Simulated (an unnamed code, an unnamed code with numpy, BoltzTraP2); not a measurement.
# Carriers in LaBi (invented, zincblende type), part 2 of 2

Aim: where do the bands of LaBi (invented, zincblende type) have their extrema, how heavy are electrons and holes, and what Seebeck coefficient follows?

unnamed code; DFT PBEsol, scalar-relativistic, plane waves, PAW.

So far, gap on the ground-state mesh (eV): step 2 (a first look on a coarse mesh) 0.888; step 3 (relaxation) 1.17; step 5 (tighter thresholds) 1.17.

**9. The same bands in BoltzTraP2**

A public code on the same bands checks the own sums.

This step: DFT PBEsol, scalar-relativistic, plane waves, PAW; rigid bands, constant relaxation time (BoltzTraP2 26.3.1).

The run is started by

```
$ btp2 -vv -n 2 interpolate -m 8 -e -0.1 -E 0.1 boltztrap.boltztrap
$ btp2 -vv -n 2 integrate interpolation.bt2 300:1000:300
```

The job ended after 6 s (2 threads of Arm Neoverse V1, shared host; peak memory 0.68 GiB; 7.5 s of CPU time).

Resolved: 1.6 or more steps of the interpolation mesh to the thermal or Fermi wavevector, and some 400 points in the thermal shell; interpolated between the rows of .condtens and .halltens to the stated doping; x, y and z agree. Transport, by row:

| T (K) | doping (cm^-3, + holes) | mu - E_VBM (eV) | S x (uV/K) | sigma/tau x (1/(Ω m s)) | kappa_e/tau x (W/(m K s)) | R_H xyz, B along z (cm³/C) | resolved by the mesh |
| --- | --- | --- | --- | --- | --- | --- | --- |
| 300 | -1.00e21 | 1.19 | -148.2 | 1.83e19 | 8.89e13 | -0.004 | yes |
| 300 | -3.00e20 | 1.146 | -247.3 | 5.69e18 | 2.58e13 | -0.0137 | yes |
| 300 | -1.00e20 | 1.114 | -339.7 | 1.93e18 | 8.62e12 | -0.0416 | yes |
| 300 | -3.00e19 | 1.082 | -442.4 | 5.82e17 | 2.59e12 | -0.139 | yes |
| 300 | -1.00e19 | 1.053 | -536.8 | 1.95e17 | 8.64e11 | -0.418 | yes |
| 300 | -1.00e18 | 0.9933 | -735 | 1.95e16 | 8.62e10 | -4.18 | yes |
| 300 | 1.00e18 | 0.1531 | 703.1 | 2.94e16 | 1.27e11 | 4.89 | yes |
| 300 | 1.00e19 | 0.0934 | 504.7 | 2.93e17 | 1.28e12 | 0.489 | yes |
| 300 | 3.00e19 | 0.0645 | 410.2 | 8.78e17 | 3.84e12 | 0.163 | yes |
| 300 | 1.00e20 | 0.0315 | 307.1 | 2.91e18 | 1.29e13 | 0.049 | yes |
| 300 | 3.00e20 | -0.002 | 214.1 | 8.60e18 | 3.98e13 | 0.0164 | yes |
| 300 | 1.00e21 | -0.0526 | 117 | 2.72e19 | 1.42e14 | 0.00502 | yes |
| 600 | -1.00e21 | 1.162 | -194.8 | 1.78e19 | 1.45e14 | -0.00386 | yes |
| 600 | -3.00e20 | 1.086 | -299.4 | 5.42e18 | 4.18e13 | -0.0131 | yes |
| 600 | -1.00e20 | 1.026 | -394.3 | 1.81e18 | 1.38e13 | -0.0393 | yes |
| 600 | -3.00e19 | 0.9625 | -498.1 | 5.45e17 | 4.11e12 | -0.131 | yes |
| 600 | -1.00e19 | 0.9054 | -592.8 | 1.82e17 | 1.37e12 | -0.394 | yes |
| 600 | -1.00e18 | 0.7862 | -790.6 | 1.82e16 | 1.52e11 | -3.94 | yes |
| 600 | 1.00e18 | 0.3532 | 764.8 | 2.61e16 | 2.17e11 | 5.15 | yes |
| 600 | 1.00e19 | 0.234 | 566.7 | 2.61e17 | 2.07e12 | 0.515 | yes |
| 600 | 3.00e19 | 0.1767 | 472.1 | 7.82e17 | 6.23e12 | 0.172 | yes |
| 600 | 1.00e20 | 0.1129 | 368.5 | 2.60e18 | 2.09e13 | 0.0516 | yes |
| 600 | 3.00e20 | 0.0515 | 274.2 | 7.70e18 | 6.34e13 | 0.0173 | yes |
| 600 | 1.00e21 | -0.0274 | 172.2 | 2.47e19 | 2.19e14 | 0.00527 | yes |
| 900 | -1.00e21 | 1.123 | -217.5 | 1.70e19 | 1.73e14 | -0.00378 | yes |
| 900 | -3.00e20 | 1.016 | -323.1 | 5.17e18 | 5.06e13 | -0.0127 | yes |
| 900 | -1.00e20 | 0.9265 | -418.1 | 1.73e18 | 1.72e13 | -0.0383 | yes |
| 900 | -3.00e19 | 0.8319 | -519.6 | 5.21e17 | 6.88e12 | -0.127 | yes |
| 900 | -1.00e19 | 0.7471 | -594.5 | 1.77e17 | 7.18e12 | -0.36 | yes |
| 900 | -1.00e18 | 0.6055 | -220.4 | 4.30e16 | 2.31e13 | 0.00451 | yes |
| 900 | 1.00e18 | 0.5311 | 400.4 | 4.93e16 | 2.03e13 | 1.72 | yes |
| 900 | 1.00e19 | 0.3898 | 588.3 | 2.39e17 | 6.72e12 | 0.53 | yes |
| 900 | 3.00e19 | 0.3049 | 505 | 7.04e17 | 9.16e12 | 0.181 | yes |
| 900 | 1.00e20 | 0.2101 | 402.7 | 2.34e18 | 2.64e13 | 0.0547 | yes |
| 900 | 3.00e20 | 0.1207 | 308.3 | 6.94e18 | 7.85e13 | 0.0183 | yes |
| 900 | 1.00e21 | 0.0122 | 205.3 | 2.23e19 | 2.66e14 | 0.00558 | yes |

Where its mesh resolves the carriers it lies within 2 µV/K of the own sums, in the mean over directions.

**10. Transport again, with the gap or the interpolation changed**

Another number of star functions tests whether the interpolation has settled.

This step: DFT PBEsol, scalar-relativistic, plane waves, PAW (unnamed code with numpy post-processing).

Mean of the diagonal. Table of Seebeck coefficient by n-type doping:

| n-type doping (cm^-3) | 300 K (μV/K) | 600 K (μV/K) | 900 K (μV/K) |
| --- | --- | --- | --- |
| 1.0e17 | -935 | -919 | 77.6 |
| 1.0e18 | -737 | -791 | -221 |
| 3.0e18 | -642 | -697 | -532 |
| 1.0e19 | -539 | -593 | -595 |
| 3.0e19 | -444 | -498 | -520 |
| 1.0e20 | -341 | -395 | -418 |
| 3.0e20 | -248 | -300 | -323 |
| 1.0e21 | -149 | -195 | -218 |

Mean of the diagonal. Seebeck coefficient against p-type doping:

| p-type doping (cm^-3) | 300 K (μV/K) | 600 K (μV/K) | 900 K (μV/K) |
| --- | --- | --- | --- |
| 1.0e17 | 902 | 928 | 147 |
| 1.0e18 | 704 | 765 | 400 |
| 3.0e18 | 609 | 671 | 593 |
| 1.0e19 | 506 | 567 | 589 |
| 3.0e19 | 411 | 473 | 505 |
| 1.0e20 | 308 | 369 | 403 |
| 3.0e20 | 215 | 275 | 309 |
| 1.0e21 | 117 | 173 | 206 |

The hot, lightly doped rows show conduction by both carriers. Its onset is set by the gap, which a semilocal level does not get right.

Settings: bands on 16×16×16 points, 2154 star functions (12 a point), sums on 120×120×120; no shift of the gap.

For p-type 1e18 cm⁻³ at 900 K the Seebeck coefficient goes from 400 to 400 µV/K.

**11. Results**

| Property | Result |
| --- | --- |
| gap | 1.153 eV, direct |
| valence-band maximum | W |
| conduction-band minimum | W |
| electron masses (mₑ) | 0.687, 0.687, 6.63 |
| electron valleys | 6 |
| hole masses (mₑ) | 0.581, 0.581, 13.3 |
| hole valleys | 6 |
| Seebeck coefficient at 300 K, n-type 1e19 cm⁻³ (x, y, z) | -539, -539, -539 µV/K |
| Seebeck coefficient at 300 K, p-type 1e19 cm⁻³ (x, y, z) | 506, 506, 506 µV/K |

In words: LaBi (invented, zincblende type) has a direct gap of 1.15 eV at this level, from W to W, with conductivity masses of 0.98 mₑ (from the curvature) for electrons and 0.85 mₑ for holes. The thermal electron mass at 300 K is 1.4 mₑ, far from the curvature value, so the band is not a simple parabola over kT or further valleys take part. The conduction valley is strongly anisotropic: its heaviest mass is 9.7 times its lightest. A second conduction valley lies only 0.053 eV higher, within a few kT at 300 K, so it holds a share of the electrons that grows with its mass, and the mass of the lowest valley alone does not describe them. At 1e20 cm⁻³ and 300 K the power factor over τ is larger for holes, by a factor of 1.2; equal relaxation times are assumed, which favours heavy bands. At low doping and high temperature, carriers excited across this gap cut the Seebeck coefficient and raise the Lorenz number. BoltzTraP2 and the finer own interpolation differ by 0 µV/K in the median over 36 shared points, 2 at most. Between 1e17 and 1e18 cm⁻³ the Seebeck coefficient of holes falls by 198 µV/K, the (k/e) ln 10 = 198 µV/K a decade of a non-degenerate gas. At 300 K and 1e18 cm⁻³ the holes give a Lorenz number of 1.45e-8 V²/K², against 1.86e-8 for one parabolic band: bands that are flat along one direction or narrow against kT pull it down (1.49e-8 in two dimensions). At 300 K and 1e18 cm⁻³ the electrons give a Lorenz number of 1.45e-8 V²/K², against 1.86e-8 for one parabolic band: bands that are flat along one direction or narrow against kT pull it down (1.49e-8 in two dimensions). The order of the valleys is fragile: by their volume potentials in PBEsol the Γ valley drops below the W valley at a volume change of about +3.6 %, while the starting entry lies at +45.5 %, beyond that point. Semilocal functionals usually give gaps that are too small, and light masses that are too light along with them. Spin–orbit coupling is left out, which can shift and split bands of the heavier elements. The structure was built on a prototype and is not known to exist; its stability against other structures was not tested. An elastic constant combination is negative: this structure is mechanically unstable.

[Launcher and loader lines and one remark on files are left out of these logs.]

[Logs are printed without paths, hosts, clocks, repeated set-up lines and the standing remarks that a program may print on its own settings, such as how far it seeks lower states.]

[Hosts, paths, dates, database ids (printed as entryN), source tags and the programs' standing remarks are cut or masked in the printed files.]
